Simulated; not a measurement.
# Bi on Au(110), hollow start, 2x2 cell: work function, bands and core levels, part 2 of 4

Aim: how the adsorbate changes the work function, the valence spectrum and the core levels in Bi on Au(110), hollow start, 2x2 cell. Spin–orbit coupling is left out of the bands throughout.

DFT, PBE, plane-wave PAW, scalar-relativistic; PAW set soft_1.

So far, work function, upper face (eV): step 2 (the clean face) 4.98.

## (3) Relaxation

System of this step: BiAu20. The cell holds 21 atoms: 1 Bi and 20 Au. Its edges and angles: a = 8.320 Å, b = 5.883 Å, c = 22.733 Å, α = 90.0°, β = 90.0°, γ = 90.0°. It derives from Au. How the cell was made: adsorbate; added: Bi; site: hollow; coverage 0.25 monolayer; cell: 2x2; on one face. Regions: ad, 1 atom (1 Bi); L1, 4 atoms (4 Au); L2, 4 atoms (4 Au); L3, 4 atoms (4 Au); rest, 8 atoms (8 Au). Vacuum lies along c.

Levels and vacuum steps follow bond lengths, so the atoms are relaxed first. 12 atoms are held to stand for the bulk. A dipole correction cancels the field between unlike faces.

Input file input.yaml:

```yaml
crystal:
  lattice:
    - [8.32, 0.0, 0.0]
    - [0.0, 5.8831284195, 0.0]
    - [0.0, 0.0, 22.7331284195]
  atoms:
    - { symbol: Bi, position: [0.25154077, 0.25, 0.670085003] }
    - { symbol: Au, position: [0.0, 0.0, 0.58870597] }
    - { symbol: Au, position: [0.5, 0.0, 0.58870597] }
    - { symbol: Au, position: [0.0, 0.5, 0.58870597] }
    - { symbol: Au, position: [0.5, 0.5, 0.58870597] }
    - { symbol: Au, position: [0.25, 0.25, 0.524008227] }
    - { symbol: Au, position: [0.75, 0.25, 0.524008227] }
    - { symbol: Au, position: [0.25, 0.75, 0.524008227] }
    - { symbol: Au, position: [0.75, 0.75, 0.524008227] }
    - { symbol: Au, position: [0.0, 0.0, 0.459310484] }
    - { symbol: Au, position: [0.5, 0.0, 0.459310484] }
    - { symbol: Au, position: [0.0, 0.5, 0.459310484] }
    - { symbol: Au, position: [0.5, 0.5, 0.459310484] }
    - { symbol: Au, position: [0.25, 0.25, 0.39461274] }
    - { symbol: Au, position: [0.75, 0.25, 0.39461274] }
    - { symbol: Au, position: [0.25, 0.75, 0.39461274] }
    - { symbol: Au, position: [0.75, 0.75, 0.39461274] }
    - { symbol: Au, position: [0.0, 0.0, 0.329914997] }
    - { symbol: Au, position: [0.5, 0.0, 0.329914997] }
    - { symbol: Au, position: [0.0, 0.5, 0.329914997] }
    - { symbol: Au, position: [0.5, 0.5, 0.329914997] }
kpoints:
  mp_grid: { grid: [4, 6, 1] }
scf:
  occupations: { method: fermi_dirac, width: 0.05 }
  n_extra_bands: 16
hamiltonian:
  xc: pbe
  pseudopotentials: { kind: paw, paw: { folder: soft_1 } }
output:
  forces: true
  write_potential: true
  volumetric_format: []
efield:
  axis: 3
  dipole_correction: true
relax:
  f_tol: 0.03
  max_steps: 45
  constraints: [{ sites: [9, 10, 11, 12, 13, 14, 15, 16, 17, 18, 19, 20] }]
```

The run is started by

```
$ dft run input.yaml --threads 8 --pin off --max-ram 40960MiB --backend cuda --events-out ev --progress --plain --runs-dir out
```

Numbers of over 12 decimals in the logs are rounded to 6 here.

Log:

```text
[...]
concurrent solve slots: 6 of 8 are kept, ahead of what memory takes: no pass of the eigensolver takes more rounds on 6
[...]
Crystal: 21 atoms, lattice volume = 1112.733 Å³
Basis set: ecut = 420 eV, 21687 PW (Γ), exchange–correlation on 120×80×320 points (8 copies of the dense FFT grid, shifted against one another)
Bands: 214, of which v1, the nominal top of the filled ones, is band 198 counted from 1 (197 counted from 0)
Symmetry: 2 space group operations
[...]
k-points: 12 of 24 (time reversal used)
[...]
SCF iter   1: F=—  HF=-275422.590386 eV  |F-HF|=—  |Δ(HF+E_count)|=         —  Δρ=3.55e-2  dr2=1.79e1  ethr=3.10e-3  p=-0.000 e·Å  D=-2.57e-6 V/Å  ΔV_dip=0.00 eV  dr2_dipole=2.02e-2  V_vac-E_F(+/−)=4.37/4.37 eV  ⟨swp⟩=6.2  Hψ=10343  notcnv=0  defer=9
[...]
SCF iter   2: F=—  HF=-275422.767673 eV  |F-HF|=—  |Δ(HF+E_count)|=   1.77e-1  Δρ=3.68e-2  dr2=1.51e1  ethr=3.10e-3  p=0.148 e·Å  D=2.41e-2 V/Å  ΔV_dip=-0.55 eV  dr2_dipole=1.41e-1  V_vac-E_F(+/−)=4.40/4.95 eV  ⟨swp⟩=3.0  Hψ=6390  notcnv=0  defer=47
[...]
SCF iter   8: F=-275418.026976 eV  HF=-275418.026977 eV  |F-HF|=4.25e-7  |Δ(HF+E_count)|=   1.14e-5  Δρ=1.61e-5  dr2=4.82e-6  ethr=5.70e-9  p=0.191 e·Å  D=3.10e-2 V/Å  ΔV_dip=-0.70 eV  dr2_dipole=3.49e-7  V_vac-E_F(+/−)=4.23/4.94 eV  ⟨swp⟩=12.0  Hψ=26786  notcnv=0
SCF 1 converged in 8 iterations: F = -275418.026976 eV  dr2 = 4.82e-6
[...]
relax step   1: F+E_penalty+E_count = -275418.02697640 eV  Δ(F+E_penalty+E_count) = +0.000e0 eV  max|allowed force component| = 1.886e0 eV/Å  Δτ_max = 0.0000 Å  (8 SCF iters, dr2 threshold 2.25e-5 eV, accepted)
[...]
SCF 2 converged in 5 iterations: F = -275418.405275 eV  dr2 = 4.36e-5
relax step   2: F+E_penalty+E_count = -275418.40527494 eV  Δ(F+E_penalty+E_count) = -3.783e-1 eV  max|allowed force component| = 1.161e0 eV/Å  Δτ_max = 0.1949 Å  (5 SCF iters, dr2 threshold 1.00e-4 eV, accepted)
[...]
SCF 3 converged in 5 iterations: F = -275418.571544 eV  dr2 = 4.90e-5
[...]
relax step   3: F+E_penalty+E_count = -275418.57154406 eV  Δ(F+E_penalty+E_count) = -1.663e-1 eV  max|allowed force component| = 2.027e-1 eV/Å  Δτ_max = 0.1949 Å  (5 SCF iters, dr2 threshold 8.43e-5 eV, accepted)
[...]
relax step   4: F+E_penalty+E_count = -275418.59351397 eV  Δ(F+E_penalty+E_count) = -2.197e-2 eV  max|allowed force component| = 3.375e-2 eV/Å  Δτ_max = 0.0741 Å  (6 SCF iters, dr2 threshold 2.57e-6 eV, accepted)
[...]
SCF 5 converged in 6 iterations: F = -275418.594203 eV  dr2 = 1.23e-8
relax step   5: F+E_penalty+E_count = -275418.59420311 eV  Δ(F+E_penalty+E_count) = -6.891e-4 eV  max|allowed force component| = 5.101e-3 eV/Å  Δτ_max = 0.0086 Å  (6 SCF iters, accepted)
[...]
SCF converged after 6 iterations
[...]
--- Relaxed structure (5 steps of the walk, 5 accepted, 0 SCFs on fresh bases) ---
  F+E_penalty+E_count = -275418.59420311 eV   max|allowed force component| = 5.101e-3 eV/Å
  atoms:
    - { symbol: Bi, position: [0.250040, 0.25, 0.649656] }
    - { symbol: Au, position: [0.00277824, -0.0044687, 0.588511] }
    - { symbol: Au, position: [0.497224, -0.00450018, 0.588509] }
    - { symbol: Au, position: [0.00277824, 0.504469, 0.588511] }
    - { symbol: Au, position: [0.497224, 0.504500, 0.588509] }
    - { symbol: Au, position: [0.250007, 0.25, 0.520170] }
    - { symbol: Au, position: [0.749989, 0.25, 0.527732] }
    - { symbol: Au, position: [0.249989, 0.75, 0.525144] }
    - { symbol: Au, position: [0.750005, 0.75, 0.532289] }
    - { symbol: Au, position: [0.0, 0.0, 0.459310] }
    - { symbol: Au, position: [0.5, 0.0, 0.459310] }
    - { symbol: Au, position: [0.0, 0.5, 0.459310] }
    - { symbol: Au, position: [0.5, 0.5, 0.459310] }
    - { symbol: Au, position: [0.25, 0.25, 0.394613] }
    - { symbol: Au, position: [0.75, 0.25, 0.394613] }
    - { symbol: Au, position: [0.25, 0.75, 0.394613] }
    - { symbol: Au, position: [0.75, 0.75, 0.394613] }
    - { symbol: Au, position: [0.0, 0.0, 0.329914997] }
    - { symbol: Au, position: [0.5, 0.0, 0.329914997] }
    - { symbol: Au, position: [0.0, 0.5, 0.329914997] }
    - { symbol: Au, position: [0.5, 0.5, 0.329914997] }
```

Wall time 8.2 s (1 × NVIDIA GB200 with 8 threads of Arm Neoverse V2, shared host); peak memory 1.7 GiB.

The steps of the relaxation:

| step | energy less that of the first step (eV) | largest force component (eV/Å) |
| --- | --- | --- |
| 1 | 0.0000 | 1.8864 |
| 2 | -0.3783 | 1.1613 |
| 3 | -0.5446 | 0.2027 |
| 4 | -0.5665 | 0.0337 |
| 5 | -0.5672 | 0.0051 |

Forces are held to the 2 operations that the run works with; a distortion that breaks them can't arise in this run.

The atoms that moved most (Å):

| atom | dx | dy | dz | length |
| --- | --- | --- | --- | --- |
| Bi1 | -0.012 | 0.000 | -0.464 | 0.465 |
| Au9 | 0.000 | 0.000 | 0.188 | 0.188 |
| Au6 | 0.000 | 0.000 | -0.087 | 0.087 |
| Au7 | 0.000 | 0.000 | 0.085 | 0.085 |
| Au3 | -0.023 | -0.026 | -0.004 | 0.035 |
| Au5 | -0.023 | 0.026 | -0.004 | 0.035 |
| Au2 | 0.023 | -0.026 | -0.004 | 0.035 |
| Au4 | 0.023 | 0.026 | -0.004 | 0.035 |

This step gave:

```yaml
free_energy: -275418.5942 eV
energy_at_zero_smearing: -275418.5551 eV
smearing_term_ts: 0.07824 eV
fermi_energy: 3.430 eV
symmetry_operations: 2
work_function_upper_face: 4.352 eV
work_function_lower_face: 4.962 eV
```

The relaxation ends 27 meV an atom lower, with a largest force component of 0.0051 eV/Å on the free atoms. Between step 2 and this run (21 atoms) the value for the work function, upper face moves from 4.98 eV to 4.35 eV (-13 %).

## (4) Layer-resolved bands, DOS and potential

The main run: bands along the zone's path, each state's share in the top and middle regions, the DOS and the planar potential. The cell holds 4 small cells, so the bands are unfolded.

Input file input.yaml:

```yaml
crystal:
  lattice:
    - [8.32, 0.0, 0.0]
    - [0.0, 5.8831284195, 0.0]
    - [0.0, 0.0, 22.7331284195]
  atoms:
    - { symbol: Bi, position: [0.2500395571, 0.25, 0.6496557634] }
    - { symbol: Au, position: [0.0027782412, -0.0044686971, 0.5885107335] }
    - { symbol: Au, position: [0.4972244846, -0.0045001768, 0.5885090726] }
    - { symbol: Au, position: [0.0027782412, 0.5044686971, 0.5885107335] }
    - { symbol: Au, position: [0.4972244846, 0.5045001768, 0.5885090726] }
    - { symbol: Au, position: [0.2500073888, 0.25, 0.5201702864] }
    - { symbol: Au, position: [0.7499893691, 0.25, 0.5277320201] }
    - { symbol: Au, position: [0.2499886148, 0.75, 0.5251436372] }
    - { symbol: Au, position: [0.7500045172, 0.75, 0.5322892708] }
    - { symbol: Au, position: [0.0, 0.0, 0.459310484] }
    - { symbol: Au, position: [0.5, 0.0, 0.459310484] }
    - { symbol: Au, position: [0.0, 0.5, 0.459310484] }
    - { symbol: Au, position: [0.5, 0.5, 0.459310484] }
    - { symbol: Au, position: [0.25, 0.25, 0.39461274] }
    - { symbol: Au, position: [0.75, 0.25, 0.39461274] }
    - { symbol: Au, position: [0.25, 0.75, 0.39461274] }
    - { symbol: Au, position: [0.75, 0.75, 0.39461274] }
    - { symbol: Au, position: [0.0, 0.0, 0.329914997] }
    - { symbol: Au, position: [0.5, 0.0, 0.329914997] }
    - { symbol: Au, position: [0.0, 0.5, 0.329914997] }
    - { symbol: Au, position: [0.5, 0.5, 0.329914997] }
kpoints:
  mp_grid: { grid: [6, 6, 1] }
scf:
  occupations: { method: fermi_dirac, width: 0.05 }
  n_extra_bands: 27
hamiltonian:
  xc: pbe
  pseudopotentials: { kind: paw, paw: { folder: soft_1 } }
output:
  forces: true
  write_potential: true
  volumetric_format: []
  dos:
    projected:
      site_lists:
        adsorbate: [0]
        layer_1: [1, 2, 3, 4]
        layer_2: [5, 6, 7, 8]
        layer_3: [9, 10, 11, 12]
        other_layers: [13, 14, 15, 16, 17, 18, 19, 20]
    de: 0.05
    e_range: [-30, 12]
    method: { smearing: { sigma: 0.15, scheme: gaussian } }
  eigenstates:
    kpoints:
      - [0.0, 0.0, 0.0]
      - [-0.125, 0.0, 0.0]
      - [-0.25, 0.0, 0.0]
      - [-0.375, 0.0, 0.0]
      - [0.5, 0.0, 0.0]
      - [0.375, 0.0, 0.0]
      # [... 9 more points ...]
      - [0.0, -0.2, 0.0]
      - [0.0, -0.1, 0.0]
    e_range: [-8.0, 4.0]
    unfold:
      supercell_matrix: [[2, 0, 0], [0, 2, 0], [0, 0, 1]]
      layers:
        axis: 3
        edges: [0.15396, 0.443135, 0.443235, 0.560738, 0.560838, 0.825609]
efield:
  axis: 3
  dipole_correction: true
```

Log:

```text
[...]
Crystal: 21 atoms, lattice volume = 1112.733 Å³
Basis set: ecut = 420 eV, 21687 PW (Γ), exchange–correlation on 120×80×320 points (8 copies of the dense FFT grid, shifted against one another)
Bands: 225, of which v1, the nominal top of the filled ones, is band 198 counted from 1 (197 counted from 0)
Symmetry: 2 space group operations
[...]
k-points: 16 of 36 (time reversal used)
[...]
SCF iter   1: F=—  HF=-275423.182664 eV  |F-HF|=—  |Δ(HF+E_count)|=         —  Δρ=3.56e-2  dr2=1.77e1  ethr=3.10e-3  p=-0.000 e·Å  D=-1.04e-6 V/Å  ΔV_dip=0.00 eV  dr2_dipole=8.06e-3  V_vac-E_F(+/−)=4.33/4.33 eV  ⟨swp⟩=6.4  Hψ=14187  notcnv=0  defer=67
[...]
SCF iter   6: F=—  HF=-275418.600099 eV  |F-HF|=—  |Δ(HF+E_count)|=   6.21e-3  Δρ=1.13e-4  dr2=2.61e-4  ethr=5.06e-7  p=0.165 e·Å  D=2.68e-2 V/Å  ΔV_dip=-0.61 eV  dr2_dipole=7.56e-6  V_vac-E_F(+/−)=4.36/4.97 eV  ⟨swp⟩=2.6  Hψ=5825  notcnv=0  defer=257
[...]
SCF iter   8: F=—  HF=-275418.595233 eV  |F-HF|=—  |Δ(HF+E_count)|=   7.48e-3  Δρ=1.42e-5  dr2=3.26e-6  ethr=3.89e-9  p=0.167 e·Å  D=2.71e-2 V/Å  ΔV_dip=-0.62 eV  dr2_dipole=3.42e-7  V_vac-E_F(+/−)=4.36/4.97 eV  ⟨swp⟩=2.9  Hψ=6552  notcnv=0  defer=257
[...]
SCF 1 converged in 10 iterations: F = -275418.595235 eV  dr2 = 2.43e-8
[...]
SCF converged after 10 iterations
[...]
```

Wall time 7.9 s (1 × NVIDIA GB200 with 8 threads); peak memory 4.1 GiB; 27 s of CPU time.

Numbers from this step:

```yaml
free_energy: -275418.5952 eV
energy_at_zero_smearing: -275418.5575 eV
smearing_term_ts: 0.07554 eV
fermi_energy: 3.416 eV
share_of_occupied_states_in_no_projected_shell: 0.0109 of the occupied states in the window
dos_at_the_fermi_level: 8.713 states/eV/cell
work_function_upper_face: 4.357 eV
work_function_lower_face: 4.975 eV
```

A(k,E), total over k along the path and E. Zero: Fermi level.

Values in eV⁻¹, 12 rows by 16 columns, each cell a mean:
```
0.4 1.1 0.4 0.5 0.2 0.7 0.6 1.2 1.0 1.3 0.9 0.6 1.3 0.6 1.0 0.4
1.2 1.0 1.4 1.1 1.0 0.5 0.4 1.6 2.0 1.6 1.3 1.3 1.2 1.2 0.8 1.1
1.0 0.8 0.7 0.3 0.3 0.3 0.4 1.2 2.6 2.2 1.3 1.1 1.3 1.3 1.3 1.2
1.4 1.5 0.7 0.5 0.5 0.8 0.8 1.4 0.8 0.6 0.6 0.9 1.5 1.6 1.6 1.1
3.9 3.6 3.4 3.4 3.2 2.8 3.4 4.4 4.0 3.7 4.0 4.2 1.8 2.1 2.5 3.8
7.1 7.1 6.3 6.6 6.4 7.2 7.7 7.3 6.9 6.1 5.2 4.8 6.6 5.0 5.8 6.8
6.3 5.7 6.3 6.3 6.6 6.4 6.1 4.3 4.1 4.8 4.6 4.1 4.8 7.0 6.9 6.3
8.1 8.1 7.8 6.7 6.0 5.6 3.7 3.2 3.3 4.6 6.0 7.0 7.6 8.0 8.1 8.2
2.9 2.6 2.4 4.2 5.1 5.8 5.6 5.3 4.8 4.2 5.1 6.1 6.4 5.4 4.2 2.9
1.9 3.0 3.6 2.8 3.0 3.1 4.3 4.5 5.4 5.7 3.6 1.9 1.9 3.6 3.2 1.8
4.0 2.1 1.8 2.0 1.4 1.0 1.5 1.5 1.2 0.6 1.4 1.8 1.2 0.4 2.2 4.1
0.4 0.9 0.2 0.1 0.1 0.9 0.2 0.1 0.1 0.1 0.1 0.1 0.1 0.1 0.1 0.1
```
Columns: k along the path (Å⁻¹) from 0 to 3.65 (not evenly spaced); rows upwards: E (eV) from -7.7 to 2.13.

A(k,E), top over k along the path and E. Zero: Fermi level.

Ten even steps from '0' (0.01 eV⁻¹) to '9' (2.55 eV⁻¹), each cell a mean:
```
0001100100000100100000111002110001000
0010000000002000110000210000011010000
0001111000110000021112001110111101000
1100011111100000013331111110110111101
0001010000000000101111111101001100110
1001110000000001014433321221011021101
1222100001011110140000000001211111221
1210111222211000200000000000011111121
1112222111211211222223333211101221111
9976554553222245544432224567632123589
4456656666777757665666444323465445544
5565655545544596565655755555677567765
6654444444567744433343334333226886556
6666766665434553222234444434455677766
3344455445556421121122245566677644443
2210111222453457665665434666543332222
0011112233223332234323332222112112100
1112332221110012211122220000001222111
4421111111001111111211111111100012434
1111111111100000000000000000000000011
0000000000000000000000000000000000000
0000000000000000000000000000000000000
```
Columns: k along the path (Å⁻¹) from 0 to 3.65 (not evenly spaced); rows upwards: E (eV) from -7.7 to 2.13.

A(k,E), middle over k along the path and E. Zero: Fermi level.

Ten even steps from '0' (0.02 eV⁻¹) to '9' (3.86 eV⁻¹), each cell a mean:
```
0000000100000000100000010000100000000
0000000000000000101000100000011010000
0000001000000000010011000110000000000
0000010010000000011110111111000010100
0000010000000000003333221001100000010
0000100000000000001211110000011010000
0111000000000000030000000000111111110
1100010111110000100000000000011111111
2233333222323334555545444443101221122
9865444443332357766654445556742223579
3356544444578756555665444333455444533
4444556656754584332333433334465346654
4433344554446522221233443211123554334
8899987766544443222334566666666566678
8877788766554211233233235656556988998
4431111234763456543433222456897555554
0122111111238842244322245655334311100
0012333333443367765678752100123562100
2333333333212223566654565655543247522
7422211111110012000000000000000000467
0220000000000110000000000000000000000
0002000000002000000000000000000000000
```
Columns: k along the path (Å⁻¹) from 0 to 3.65 (not evenly spaced); rows upwards: E (eV) from -7.7 to 2.13.

A(k,E), bottom over k along the path and E. Zero: Fermi level.

Ten even steps from '_' (0.02 eV⁻¹) to '@' (4.47 eV⁻¹), each cell a mean:
```
____......____..__________________::____..........____......______..______
____::__..______________..________..::......::..__________....__....::____
::::__........________..__________..____..::____......__........__..__::::
__________......::..______________..----::..............__..........::____
__....____..________________________::::::::::..______....__....______..__
....____..____________________..__..______________________......::______..
__........______________......____::____________________........::....____
..............::::::::....______==________________________................
##**####**++====--====----++==**++******++******##%%%%##--__..::--::::++##
@@@@##++++++**####**++******%%%%%%%%%%%%%%##****++----==@@##----==**@@@@@@
----**%%##******##****%%@@%%**##******######**++++++++++==####****++++----
####**++**++++++++**##****##@@++============++==++++==++++**@@%%%%%%%%%%##
****++++++##%%****++++++****::==--::::::--====++++--::::--::--**##**++++**
##%%@@@@%%****%%##**++======++==--::::--======++++**++**##@@%%##%%########
====--==++************%%##--::::==++==--==----==**%%@@@@%%**##%%**++++++==
----..____....::::--++====**%%##++======++++++==--======++**++++====------
__..::::::----::--::::--====::..--==++++--::::--==++====--::--::::--::..__
--====------::::::::::::..::--==++------==++++==..________....----....----
..::::::............__..::..::::----------::::::::--::::::::::..::++==::..
==::....::::::::::......____________________________________________..--==
__....____________________..______________________________________________
______..________________..________________________________________________
```
Columns: k along the path (Å⁻¹) from 0 to 3.65 (not evenly spaced); rows upwards: E (eV) from -7.7 to 2.13.

Peaks of A(k,E) at the labelled points: for each region the eleven nearest the zero at most, each over 6 % of that point's highest, less those above the energy where the solved bands run out; weight and spread sum the levels within three half widths or 0.3 eV, so near peaks share levels. Peaks of the spectral function, the first 40 of 161 rows:

| point | weight on | E (eV) | A (1/eV) | weight near the peak | rms spread of levels (eV) |
| --- | --- | --- | --- | --- | --- |
| X | total | -1.94 | 11.03 | 6.605 | 0.146 |
| X | total | -1.86 | 10.65 | 5.587 | 0.127 |
| X | total | -1.76 | 9.181 | 3.917 | 0.101 |
| X | total | -1.38 | 4.147 | 0.932 | 0.095 |
| X | total | -1.26 | 2.992 | 0.887 | 0.061 |
| X | total | -0.86 | 3.97 | 0.604 | 0 |
| X | total | -0.24 | 3.677 | 0.833 | 0.112 |
| X | total | -0.02 | 1.784 | 0.796 | 0.107 |
| X | total | 0.48 | 1.948 | 0.513 | 0.067 |
| X | total | 0.58 | 1.773 | 0.513 | 0.067 |
| X | total | 1.16 | 5.234 | 0.813 | 0.002 |
| X | top | -2.06 | 3.651 | 1.28 | 0.1 |
| X | top | -1.38 | 0.999 | 0.247 | 0.082 |
| X | top | -1.26 | 0.87 | 0.241 | 0.063 |
| X | top | -0.86 | 1.752 | 0.275 | 0 |
| X | top | -0.38 | 0.322 | 0.106 | 0.064 |
| X | top | -0.24 | 0.516 | 0.153 | 0.14 |
| X | top | -0.02 | 0.338 | 0.119 | 0.116 |
| X | top | 0.48 | 0.603 | 0.193 | 0.072 |
| X | top | 0.58 | 0.641 | 0.193 | 0.072 |
| X | top | 1.16 | 0.414 | 0.063 | 0.006 |
| X | middle | -2.36 | 2.482 | 1.464 | 0.141 |
| X | middle | -2.06 | 5.756 | 1.912 | 0.109 |
| X | middle | -1.76 | 2.112 | 1.064 | 0.109 |
| X | middle | -1.38 | 1.223 | 0.285 | 0.102 |
| X | middle | -1.26 | 0.917 | 0.267 | 0.062 |
| X | middle | -0.86 | 1.276 | 0.195 | 0 |
| X | middle | -0.24 | 0.892 | 0.198 | 0.109 |
| X | middle | -0.02 | 0.454 | 0.195 | 0.107 |
| X | middle | 0.48 | 0.455 | 0.123 | 0.064 |
| X | middle | 0.58 | 0.458 | 0.123 | 0.064 |
| X | middle | 1.16 | 0.581 | 0.088 | 0.002 |
| X | bottom | -2.08 | 4.515 | 2.938 | 0.173 |
| X | bottom | -1.86 | 7.547 | 2.802 | 0.118 |
| X | bottom | -1.76 | 6.524 | 2.313 | 0.083 |
| X | bottom | -1.38 | 1.921 | 0.399 | 0.096 |
| X | bottom | -1.26 | 1.203 | 0.378 | 0.059 |
| X | bottom | -0.86 | 0.941 | 0.133 | 0 |
| X | bottom | -0.24 | 2.268 | 0.482 | 0.103 |
| X | bottom | -0.02 | 0.99 | 0.482 | 0.103 |

(Part 2 of 4 ends here.)

[Logs are printed without paths, hosts, clocks, repeated set-up lines and the standing remarks that a program may print on its own settings, such as how far it seeks lower states.]

[Hosts, paths, dates, database ids (printed as entryN), source tags and the programs' standing remarks are cut or masked in the printed files.]

[Maps of the electrostatic potential energy from the program leave out the sawtooth potential of an applied field or a dipole correction, so their vacuum need not be flat; work functions include it.]
